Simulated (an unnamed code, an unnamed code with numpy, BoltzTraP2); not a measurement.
## CeBeN2 (invented, started as alpha-NaFeO2): Seebeck coefficient, 300 K against p-type doping, fitted and tested on a withheld row

System: CeBeN2 (invented, started as alpha-NaFeO2), 1 Be, 1 Ce and 2 N in the cell, space group R-3m. Cell as run: a = 4.939, b = 4.939, c = 4.939 Å, angles 40.0, 40.0, 40.0°, 4 atoms. From the study “Carriers in CeBeN2 (invented, started as alpha-NaFeO2)”.

Method: DFT LDA, scalar-relativistic, plane waves, PAW (unnamed code). Settings shared by all rows: cutoff 420 eV. At 300 K and 1e18 cm⁻³ the holes give a Lorenz number of 2.19e-8 V²/K², against 1.86e-8 for one parabolic band: non-parabolic or further bands raise it, and so does an edge that the interpolation resolves poorly, so the value is rough. Semilocal functionals usually give gaps that are too small, and light masses that are too light along with them. Spin–orbit coupling is left out, which can shift and split bands of the heavier elements. The run has no spin, although the cell holds d or f elements that can carry moments. The structure was built on a prototype and is not known to exist; its stability against other structures was not tested.

Boltzmann transport in rigid bands with a constant relaxation time, without phonon drag. Mean of the diagonal.

The table, with one value held back:

| p-type doping (cm⁻³) | Seebeck coefficient, 300 K (μV/K) |
| --- | --- |
| 1.000e17 | ? |
| 1.000e18 | 592.5 |
| 3.000e18 | 498.2 |
| 1.000e19 | 395.7 |
| 3.000e19 | 304.4 |
| 1.000e20 | 211.8 |
| 3.000e20 | 145.3 |
| 1.000e21 | 103.5 |

Q: Fit the rows given and predict the Seebeck coefficient, 300 K at p-type doping = 1.000e17 cm⁻³.

**Law.** For a non-degenerate semiconductor the Seebeck coefficient moves by (k/e) ln 10 = 198 μV/K for each decade of carriers, a straight line in log10 n. Only rows with |S| over 200 μV/K (a picked bound, near the onset of degeneracy) and past any maximum of |S| are used. In symbols, S = c0 + c1 log10 n, with Seebeck coefficient, 300 K in μV/K.

**Fit.** Least squares on 5 rows: the means are 18.9908 for log10 n and 400.52 for the value; the sums about the means are Sxx = 2.50063 and Sxy = -477.636. So c1 = Sxy/Sxx = -191.006 and c0 = 400.52 − c1 × 18.9908 = 4027.87.

| p-type doping (cm⁻³) | log10 n | computed | fit | computed − fit |
| --- | --- | --- | --- | --- |
| 1.000e18 | 18 | 592.5 | 589.76 | 2.74 |
| 3.000e18 | 18.477 | 498.2 | 498.65 | -0.45 |
| 1.000e19 | 19 | 395.7 | 398.76 | -3.06 |
| 3.000e19 | 19.477 | 304.4 | 307.65 | -3.25 |
| 1.000e20 | 20 | 211.8 | 207.75 | 4.05 |

The slope is -191 μV/K a decade, 96 % of the non-degenerate 198.

**Prediction.** At p-type doping = 1.000e17 cm⁻³, log10 n = 17, so the law predicts 780.77 μV/K. The computed value is 790.7 μV/K, 9.93 above the prediction (1.3 % of it). The row lies beyond the fitted rows, so this is an extrapolation. The miss is 3.3 times the rms residual of the fit, 2.97.

Measured cost of this study's runs, whether or not they are used above (unnamed code, LDA, CeBeN2, 4 atoms, k-mesh 9×9×9, cutoff 420 eV), all on 2 threads of Arm Neoverse V2, shared host:

| run | dense mesh | runs | wall time |
| --- | --- | --- | --- |
| SCF | – | 1 | 2.4 s |
| cell relaxation | – | 3 | 8.4 to 18 s each |
| SCF, dense-mesh levels and bands, from a saved state | 18×18×18 | 1 | 8.5 s |
| SCF and states at listed k-points, from a saved state | – | 3 | 2 to 3 s each |

[Hosts, paths, dates, database ids (printed as entryN), source tags and the programs' standing remarks are cut or masked in the printed files.]
